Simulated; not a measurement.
**TiBr2 monolayer: Hubbard U from linear response**

Wanted: U for Ti in TiBr2 monolayer without fitting to experiment, with its cost and its spread between recipes.

Method: functionals named at each step; plane waves, collinear spin, no spin–orbit coupling.

This is a report of a sequence of runs, with most program output left out.

In doubt: warnings of the run leave room for a lower electronic state (steps 6, 10, 14), so energies may not be the lowest and differences between runs may mislead.

## 1. Starting point

The cell holds 3 atoms: 1 Ti and 2 Br. Cell: a = 3.629 Å, b = 3.629 Å, c = 18.246 Å, α = 90.0°, β = 90.0°, γ = 120.0°. It derives from TiBr2. one layer cut from the bulk crystal, unrelaxed, 15 A of vacuum. Vacuum lies along c.

## 2. The reference order

The response depends on the magnetic state, so a state is chosen first, with a typed U.

2 starts were run under PBEsol with U = 2.94 eV on Ti d; the lowest per atom is taken, and its run is shown. Energies are taken at zero occupation width.

Contents of input.yaml:

```yaml
crystal:
  lattice:
    - [3.62899989, 0.0, 0.0]
    - [-3.62899989, 6.28561219, 0.0]
    - [0.0, 0.0, 18.246]
  atoms:
    - { symbol: Ti, position: [0.0, 0.0, 0.5], spin: 1.0 }
    - { symbol: Ti, position: [0.0, 0.5, 0.5], spin: -1.0 }
    - { symbol: Br, position: [0.666666667, 0.1666666665, 0.588951] }
    - { symbol: Br, position: [0.666666667, 0.6666666665, 0.588951] }
    - { symbol: Br, position: [0.333333333, 0.3333333335, 0.411049] }
    - { symbol: Br, position: [0.333333333, 0.8333333335, 0.411049] }
magnetization:
  spin_polarized: true
kpoints:
  mp_grid: { grid: [8, 4, 1] }
hamiltonian:
  xc: pbesol
  hubbard: { sites: [{ species: Ti, l: d, u_eff: 2.94 }] }
scf:
  occupations: { method: fermi_dirac, width: 0.05 }
output:
  eigenvalues: true
  write_density: true
  write_potential: true
  elf: true
  volumetric_format: npy
```

Command:

```console
$ dft run input.yaml --threads 2 --pin off --max-ram 5120MiB --backend cpu --events-out ev --progress --plain --runs-dir out
```

Wall time 49 s (2 threads of Arm Neoverse V2, shared host); peak memory 1.4 GiB.

```csv
start,atoms,final state,energy (meV an atom)
parallel +,3,ferromagnetic,19.8
"compensated q=(0,1/2,0) +−",6,antiferromagnetic,0.0
```

Spin moment in the sphere by atom:

```csv
atom,spin moment in the sphere (μB)
Ti1,1.53
Ti2,-1.53
Br3,0.00
Br4,0.00
Br5,0.00
Br6,0.00
```

Spin density of the compensated q=(0,1/2,0) +− start:

Spin density in the cb plane at fractional x = 0.000, with atoms of Ti within 0.2 Å of it.

Ten even steps from '0' (-1.2 e/Å³) to '9' (1.2 e/Å³), each cell a mean:
```
55555555555555555555579655555555555555555555
55555555555555555555566555555555555555555555
55555555555555555555555555555555555555555555
55555555555555555555555555555555555555555555
55555555555555555555444445555555555555555555
55555555555555555554444445555555555555555555
55555555555555555554433444555555555555555555
55555555555555555554421445555555555555555555
55555555555555555554410345555555555555555555
55555555555555555554422344555555555555555555
55555555555555555554444444555555555555555555
55555555555555555554444445555555555555555555
55555555555555555555555555555555555555555555
55555555555555555555555555555555555555555555
55555555555555555555555555555555555555555555
55555555555555555555577555555555555555555555
55555555555555555555589655555555555555555555
```
Columns run along c (18.2 Å), rows up along b (7.3 Å). Atoms in or near the plane, at fractional coordinates: Ti at (0.50, 0.00), Ti at (0.50, 0.50).

## 3. PBE, q-mesh 2×1×1, strain in the plane to area × 1.08

A change of volume alters both the overlap and the screening, so U need not stay put.

The cell differs from that of the last finished run.

Contents of input.yaml:

```yaml
crystal:
  lattice:
    - [3.7713673141, 0.0, 0.0]
    - [-3.7713673141, 6.5321998019, 0.0]
    - [0.0, 0.0, 18.246]
  atoms:
    - { symbol: Ti, position: [0.0, 0.0, 0.5], spin: 1.7 }
    - { symbol: Ti, position: [0.0, 0.5, 0.5], spin: -1.7 }
    - { symbol: Br, position: [0.666666667, 0.1666666665, 0.588951] }
    - { symbol: Br, position: [0.666666667, 0.6666666665, 0.588951] }
    - { symbol: Br, position: [0.333333333, 0.3333333335, 0.411049] }
    - { symbol: Br, position: [0.333333333, 0.8333333335, 0.411049] }
magnetization:
  spin_polarized: true
kpoints:
  mp_grid: { grid: [6, 3, 1] }
hamiltonian:
  xc: pbe
  hubbard:
    sites: [{ species: Ti, l: d, u_eff: linear-response }]
    lr: { qmesh: [2, 1, 1] }
scf:
  occupations: { method: fermi_dirac, width: 0.05 }
output:
  eigenvalues: true
```

The job ended after 1.8 min (2 threads; peak memory 1.1 GiB).

Site by site:

```csv
site,electrons,χ₀ (1/eV),χ (1/eV),U (eV)
Ti1,2.836,-2.798,-0.1906,4.86
Ti2,2.836,-2.798,-0.1906,4.86
```

For Ti1 the on-site elements alone give 1/χ₀ − 1/χ = 4.89 eV, the inverses of the full matrices 4.28 eV, and the program reports 4.86 eV, after an interpolation towards a dense mesh that it makes on unshifted meshes and on single cells of several shells. The state, moments and gap printed next belong to the closing SCF at this U.

Read from the output:

- magnetization: 0 μB
- final state: antiferromagnetic
- largest moment: 1.636 μB

U on Ti is 4.86 eV.

## 4. PBE, q-mesh 2×1×1, from U = 4.5 eV

The response is now measured on a state that already has a U. Where the value that comes out equals the one put in, U is self-consistent.

input.yaml: that of step 3 with these lines changed.

```diff
@@ -2,4 +2,4 @@
   lattice:
-    - [3.7713673141, 0.0, 0.0]
-    - [-3.7713673141, 6.5321998019, 0.0]
+    - [3.62899989, 0.0, 0.0]
+    - [-3.62899989, 6.28561219, 0.0]
     - [0.0, 0.0, 18.246]
@@ -19,3 +19,3 @@
   hubbard:
-    sites: [{ species: Ti, l: d, u_eff: linear-response }]
+    sites: [{ species: Ti, l: d, u_eff: linear-response, starting_u: 4.5 }]
     lr: { qmesh: [2, 1, 1] }
```

Wall time 87 s (2 threads); peak memory 1 GiB.

Bare and screened response, and U:

```csv
site,electrons,χ₀ (1/eV),χ (1/eV),U (eV)
Ti1,2.676,-0.1664,-0.1052,3.49
Ti2,2.676,-0.1664,-0.1052,3.49
```

For Ti1 the on-site elements alone give 1/χ₀ − 1/χ = 3.49 eV, the inverses of the full matrices 3.49 eV, and the program reports 3.49 eV. The state, moments and gap printed next belong to the closing SCF at this U.

This step gave:

* magnetization: 0 μB
* final state: antiferromagnetic
* largest moment: 1.561 μB

U on Ti is 3.49 eV. No earlier run differs from this one in a single respect, so no shift is read off.

## 5. PBE, q-mesh 2×1×1, from U = 3 eV

input.yaml: that of step 4 with these lines changed.

```diff
@@ -19,3 +19,3 @@
   hubbard:
-    sites: [{ species: Ti, l: d, u_eff: linear-response, starting_u: 4.5 }]
+    sites: [{ species: Ti, l: d, u_eff: linear-response, starting_u: 3.0 }]
     lr: { qmesh: [2, 1, 1] }
```

The job ended after 85 s (2 threads; peak memory 1 GiB; 2.8 min of CPU time).

Bare and screened response, and U:

```csv
site,electrons,χ₀ (1/eV),χ (1/eV),U (eV)
Ti1,2.744,-0.2122,-0.1186,3.71
Ti2,2.744,-0.2122,-0.1186,3.71
```

For Ti1 the on-site elements alone give 1/χ₀ − 1/χ = 3.72 eV, the inverses of the full matrices 3.69 eV, and the program reports 3.71 eV, after an interpolation towards a dense mesh that it makes on unshifted meshes and on single cells of several shells. The state, moments and gap printed next belong to the closing SCF at this U.

This step gave:

| Property | Result |
| --- | --- |
| magnetization | 0 μB |
| final state | antiferromagnetic |
| largest moment | 1.566 μB |

U on Ti is 3.71 eV here against 3.49 eV (+6 %) in the run that differs in the starting U alone (PBE, q-mesh 2×1×1, from U = 4.5 eV), at 0.98 times its CPU time.

## 6. PBE, q-mesh 2×1×1, 0.25 electrons a magnetic atom

Added charge changes the screening, and the filling of the shell where it goes there.

input.yaml: that of step 5 with these lines changed.

```diff
@@ -14,2 +14,3 @@
   spin_polarized: true
+total_charge: -0.5
 kpoints:
@@ -19,6 +20,6 @@
   hubbard:
-    sites: [{ species: Ti, l: d, u_eff: linear-response, starting_u: 3.0 }]
+    sites: [{ species: Ti, l: d, u_eff: linear-response }]
     lr: { qmesh: [2, 1, 1] }
 scf:
-  occupations: { method: fermi_dirac, width: 0.05 }
+  occupations: { method: fermi_dirac, width: 0.1 }
 output:
```

It took 5.1 min on 2 threads; peak memory 1.1 GiB.

The response of each shell:

```csv
site,electrons,χ₀ (1/eV),χ (1/eV),U (eV)
Ti1,2.988,-1.901,-0.1887,4.79
Ti2,2.988,-1.901,-0.1887,4.79
```

For Ti1 the on-site elements alone give 1/χ₀ − 1/χ = 4.77 eV, the inverses of the full matrices 4.66 eV, and the program reports 4.79 eV, after an interpolation towards a dense mesh that it makes on unshifted meshes and on single cells of several shells. The state, moments and gap printed next belong to the closing SCF at this U.

Read from the output:

* magnetization: 0.379 μB
* final state: ferrimagnetic
* largest moment: 1.779 μB

U on Ti is 4.79 eV. No earlier run differs from this one in a single respect, so no shift is read off.

The run warns that the state on which the response was measured is in doubt.

## 7. PBEsol, q-mesh 2×1×1

U mends what the functional lacks, so it depends on the functional.

input.yaml: that of step 6 with these lines changed.

```diff
@@ -14,3 +14,2 @@
   spin_polarized: true
-total_charge: -0.5
 kpoints:
@@ -18,3 +17,3 @@
 hamiltonian:
-  xc: pbe
+  xc: pbesol
   hubbard:
@@ -23,3 +22,3 @@
 scf:
-  occupations: { method: fermi_dirac, width: 0.1 }
+  occupations: { method: fermi_dirac, width: 0.05 }
 output:
```

It took 1.8 min on 2 threads; peak memory 1 GiB.

Site by site:

```csv
site,electrons,χ₀ (1/eV),χ (1/eV),U (eV)
Ti1,2.923,-2.398,-0.1883,4.85
Ti2,2.923,-2.398,-0.1883,4.85
```

For Ti1 the on-site elements alone give 1/χ₀ − 1/χ = 4.89 eV, the inverses of the full matrices 4.35 eV, and the program reports 4.85 eV, after an interpolation towards a dense mesh that it makes on unshifted meshes and on single cells of several shells. The state, moments and gap printed next belong to the closing SCF at this U.

This step gave:

| Item | Value |
| --- | --- |
| magnetization | 0 μB |
| final state | antiferromagnetic |
| largest moment | 1.582 μB |

U on Ti is 4.85 eV. No earlier run differs from this one in a single respect, so no shift is read off.

The run warns that the state on which the response was measured is in doubt.

## 8. PBE, q-mesh 2×1×1, from U = 6 eV

input.yaml: that of step 7 with these lines changed.

```diff
@@ -17,5 +17,5 @@
 hamiltonian:
-  xc: pbesol
+  xc: pbe
   hubbard:
-    sites: [{ species: Ti, l: d, u_eff: linear-response }]
+    sites: [{ species: Ti, l: d, u_eff: linear-response, starting_u: 6.0 }]
     lr: { qmesh: [2, 1, 1] }
```

The job ended after 89 s (2 threads; peak memory 1 GiB; 2.9 min of CPU time).

Bare and screened response, and U:

```csv
site,electrons,χ₀ (1/eV),χ (1/eV),U (eV)
Ti1,2.612,-0.1386,-0.09497,3.31
Ti2,2.612,-0.1386,-0.09497,3.31
```

For Ti1 the on-site elements alone give 1/χ₀ − 1/χ = 3.32 eV, the inverses of the full matrices 3.31 eV, and the program reports 3.31 eV. The state, moments and gap printed next belong to the closing SCF at this U.

Numbers from this step:

```yaml
magnetization: 0 μB
final_state: antiferromagnetic
largest_moment: 1.556 μB
```

U on Ti is 3.31 eV here against 3.71 eV (-11 %) in the run that differs in the starting U alone (PBE, q-mesh 2×1×1, from U = 3 eV), at 1.0 times its CPU time.

## 9. PBE, q-mesh 2×1×1, parallel moments

The response belongs to the state on which it is measured, so another spin state can give another U.

input.yaml: that of step 8 with these lines changed.

```diff
@@ -7,3 +7,3 @@
     - { symbol: Ti, position: [0.0, 0.0, 0.5], spin: 1.7 }
-    - { symbol: Ti, position: [0.0, 0.5, 0.5], spin: -1.7 }
+    - { symbol: Ti, position: [0.0, 0.5, 0.5], spin: 1.7 }
     - { symbol: Br, position: [0.666666667, 0.1666666665, 0.588951] }
@@ -19,3 +19,3 @@
   hubbard:
-    sites: [{ species: Ti, l: d, u_eff: linear-response, starting_u: 6.0 }]
+    sites: [{ species: Ti, l: d, u_eff: linear-response }]
     lr: { qmesh: [2, 1, 1] }
```

Run time: 2.1 min. Hardware: 2 threads; peak memory 1 GiB; 4.1 min of CPU time.

Site by site:

```csv
site,electrons,χ₀ (1/eV),χ (1/eV),U (eV)
Ti1 and 1 alike,2.899,-2.141,-0.1866,4.81
```

For Ti1 the on-site elements alone give 1/χ₀ − 1/χ = 4.89 eV, the inverses of the full matrices 4.26 eV, and the program reports 4.81 eV, after an interpolation towards a dense mesh that it makes on unshifted meshes and on single cells of several shells. The state, moments and gap printed next belong to the closing SCF at this U.

Numbers from this step:

| Quantity | Value |
| --- | --- |
| magnetization | 4 μB |
| final state | ferromagnetic |
| largest moment | 1.609 μB |

U on Ti is 4.81 eV. No earlier run differs from this one in a single respect, so no shift is read off.

## 10. PBE, q-mesh 2×1×1, 0.25 holes a magnetic atom

input.yaml, the sections that differ from step 9:

```yaml
crystal:
  lattice:
    - [3.62899989, 0.0, 0.0]
    - [-3.62899989, 6.28561219, 0.0]
    - [0.0, 0.0, 18.246]
  atoms:
    - { symbol: Ti, position: [0.0, 0.0, 0.5], spin: 1.7 }
    - { symbol: Ti, position: [0.0, 0.5, 0.5], spin: -1.7 }
    - { symbol: Br, position: [0.666666667, 0.1666666665, 0.588951] }
    - { symbol: Br, position: [0.666666667, 0.6666666665, 0.588951] }
    - { symbol: Br, position: [0.333333333, 0.3333333335, 0.411049] }
    - { symbol: Br, position: [0.333333333, 0.8333333335, 0.411049] }
total_charge: 0.5
scf:
  occupations: { method: fermi_dirac, width: 0.1 }
# magnetization, kpoints, hamiltonian, output: as in step 9
```

The job ended after 4.4 min (2 threads; peak memory 1.1 GiB).

The response of each shell:

```csv
site,electrons,χ₀ (1/eV),χ (1/eV),U (eV)
Ti1,2.815,-2.512,-0.1890,4.82
Ti2,2.815,-2.512,-0.1890,4.82
```

For Ti1 the on-site elements alone give 1/χ₀ − 1/χ = 4.89 eV, the inverses of the full matrices 4.36 eV, and the program reports 4.82 eV, after an interpolation towards a dense mesh that it makes on unshifted meshes and on single cells of several shells. The state, moments and gap printed next belong to the closing SCF at this U.

Numbers from this step:

| Property | Result |
| --- | --- |
| magnetization | -0.495 μB |
| final state | ferrimagnetic |
| largest moment | 1.584 μB |

The Ti sites end unlike, with moments from 1.29 to 1.58 μB.

U on Ti is 4.82 eV here against 4.79 eV (+0.8 %) in the run that differs in the filling alone (PBE, q-mesh 2×1×1, 0.25 electrons a magnetic atom), at 0.87 times its CPU time. The responses were measured on unlike states (moments lost against chosen order), so the shift is not from that alone.

The run lost its typed moments on the way, so U belongs to another state than the closing one.

## 11. PBE, q-mesh 2×1×1, strain in the plane to area × 0.96

The cell differs from that of the last finished run.

input.yaml: that of step 10 with these lines changed.

```diff
@@ -2,4 +2,4 @@
   lattice:
-    - [3.62899989, 0.0, 0.0]
-    - [-3.62899989, 6.28561219, 0.0]
+    - [3.5556792028, 0.0, 0.0]
+    - [-3.5556792028, 6.1586170346, 0.0]
     - [0.0, 0.0, 18.246]
@@ -14,3 +14,2 @@
   spin_polarized: true
-total_charge: 0.5
 kpoints:
@@ -23,3 +22,3 @@
 scf:
-  occupations: { method: fermi_dirac, width: 0.1 }
+  occupations: { method: fermi_dirac, width: 0.05 }
 output:
```

It took 1.8 min on 2 threads; peak memory 1.1 GiB.

The response of each shell:

```csv
site,electrons,χ₀ (1/eV),χ (1/eV),U (eV)
Ti1,2.954,-2.200,-0.1882,4.81
Ti2,2.954,-2.200,-0.1882,4.81
```

For Ti1 the on-site elements alone give 1/χ₀ − 1/χ = 4.86 eV, the inverses of the full matrices 4.34 eV, and the program reports 4.81 eV, after an interpolation towards a dense mesh that it makes on unshifted meshes and on single cells of several shells. The state, moments and gap printed next belong to the closing SCF at this U.

Numbers from this step:

```
magnetization  : 0 μB
final state    : antiferromagnetic
largest moment : 1.563 μB
```

U on Ti is 4.81 eV here against 4.86 eV (-1 %) in the run that differs in the volume alone (PBE, q-mesh 2×1×1, strain in the plane to area × 1.08), at 0.99 times its CPU time.

The run warns that the state on which the response was measured is in doubt.

## 12. r²SCAN, q-mesh 2×1×1

input.yaml: that of step 11 with these lines changed.

```diff
@@ -2,4 +2,4 @@
   lattice:
-    - [3.5556792028, 0.0, 0.0]
-    - [-3.5556792028, 6.1586170346, 0.0]
+    - [3.62899989, 0.0, 0.0]
+    - [-3.62899989, 6.28561219, 0.0]
     - [0.0, 0.0, 18.246]
@@ -17,3 +17,3 @@
 hamiltonian:
-  xc: pbe
+  xc: r2scan
   hubbard:
```

The job ended after 0.02 s (2 threads; peak memory 0.031 GiB).

The input was rejected at the start.

The program's message: “Error: hamiltonian.hubbard.lr.qmesh with hamiltonian.xc: <meta-GGA that reads τ> with magnetization.spin_polarized: true — the response kernel under a τ-dependent (meta-GGA) functional is the unpolari …”

## 13. PBE, q-mesh 2×1×1, from U = 1.5 eV

input.yaml: that of step 12 with these lines changed.

```diff
@@ -17,5 +17,5 @@
 hamiltonian:
-  xc: r2scan
+  xc: pbe
   hubbard:
-    sites: [{ species: Ti, l: d, u_eff: linear-response }]
+    sites: [{ species: Ti, l: d, u_eff: linear-response, starting_u: 1.5 }]
     lr: { qmesh: [2, 1, 1] }
```

It took 89 s on 2 threads; peak memory 1 GiB.

The response of each shell:

```csv
site,electrons,χ₀ (1/eV),χ (1/eV),U (eV)
Ti1,2.820,-0.3509,-0.1434,4.06
Ti2,2.820,-0.3509,-0.1434,4.06
```

For Ti1 the on-site elements alone give 1/χ₀ − 1/χ = 4.12 eV, the inverses of the full matrices 3.96 eV, and the program reports 4.06 eV, after an interpolation towards a dense mesh that it makes on unshifted meshes and on single cells of several shells. The state, moments and gap printed next belong to the closing SCF at this U.

This step gave:

- magnetization: 0 μB
- final state: antiferromagnetic
- largest moment: 1.575 μB

U on Ti is 4.06 eV here against 3.31 eV (+22 %) in the run that differs in the starting U alone (PBE, q-mesh 2×1×1, from U = 6 eV), at 1.0 times its CPU time.

## 14. PBE, q-mesh 2×1×1, no spin

Contents of input.yaml:

```yaml
crystal:
  lattice:
    - [3.62899989, 0.0, 0.0]
    - [-3.62899989, 6.28561219, 0.0]
    - [0.0, 0.0, 18.246]
  atoms:
    - { symbol: Ti, position: [0.0, 0.0, 0.5] }
    - { symbol: Ti, position: [0.0, 0.5, 0.5] }
    - { symbol: Br, position: [0.666666667, 0.1666666665, 0.588951] }
    - { symbol: Br, position: [0.666666667, 0.6666666665, 0.588951] }
    - { symbol: Br, position: [0.333333333, 0.3333333335, 0.411049] }
    - { symbol: Br, position: [0.333333333, 0.8333333335, 0.411049] }
kpoints:
  mp_grid: { grid: [6, 3, 1] }
hamiltonian:
  xc: pbe
  hubbard:
    sites: [{ species: Ti, l: d, u_eff: linear-response }]
    lr: { qmesh: [2, 1, 1] }
scf:
  occupations: { method: fermi_dirac, width: 0.05 }
output:
  eigenvalues: true
magnetization:
  spin_polarized: false
```

The job ended after 58 s (2 threads; peak memory 0.79 GiB).

The response of each shell:

```csv
site,electrons,χ₀ (1/eV),χ (1/eV),U (eV)
Ti1 and 1 alike,2.945,-3.000,-0.1863,5.00
```

For Ti1 the on-site elements alone give 1/χ₀ − 1/χ = 5.03 eV, the inverses of the full matrices 4.52 eV, and the program reports 5.00 eV, after an interpolation towards a dense mesh that it makes on unshifted meshes and on single cells of several shells. The state, moments and gap printed next belong to the closing SCF at this U.

Numbers from this step:

```yaml
magnetization: 0 μB
final_state: non-magnetic
```

U on Ti is 5.00 eV here against 4.81 eV (+4 %) in the run that differs in the spin state alone (PBE, q-mesh 2×1×1, parallel moments), at 0.47 times its CPU time.

Spin is switched off in this run, so a non-magnetic state is imposed, not found.

The run warns that the state on which the response was measured is in doubt.

(Part 1 of 2 ends here.)

[Logs and program files are shortened in this print: banners, set-up blocks, solver, clock and traceback lines can be left out without a mark of their own.]

[Logs are printed without paths, hosts, clocks, repeated set-up lines and the standing remarks that a program may print on its own settings, such as how far it seeks lower states.]

[Hosts, paths, dates, database ids (printed as entryN), source tags and the programs' standing remarks are cut or masked in the printed files.]

[Where a cell is said to come from a database of computed structures, the database is the Materials Project.]
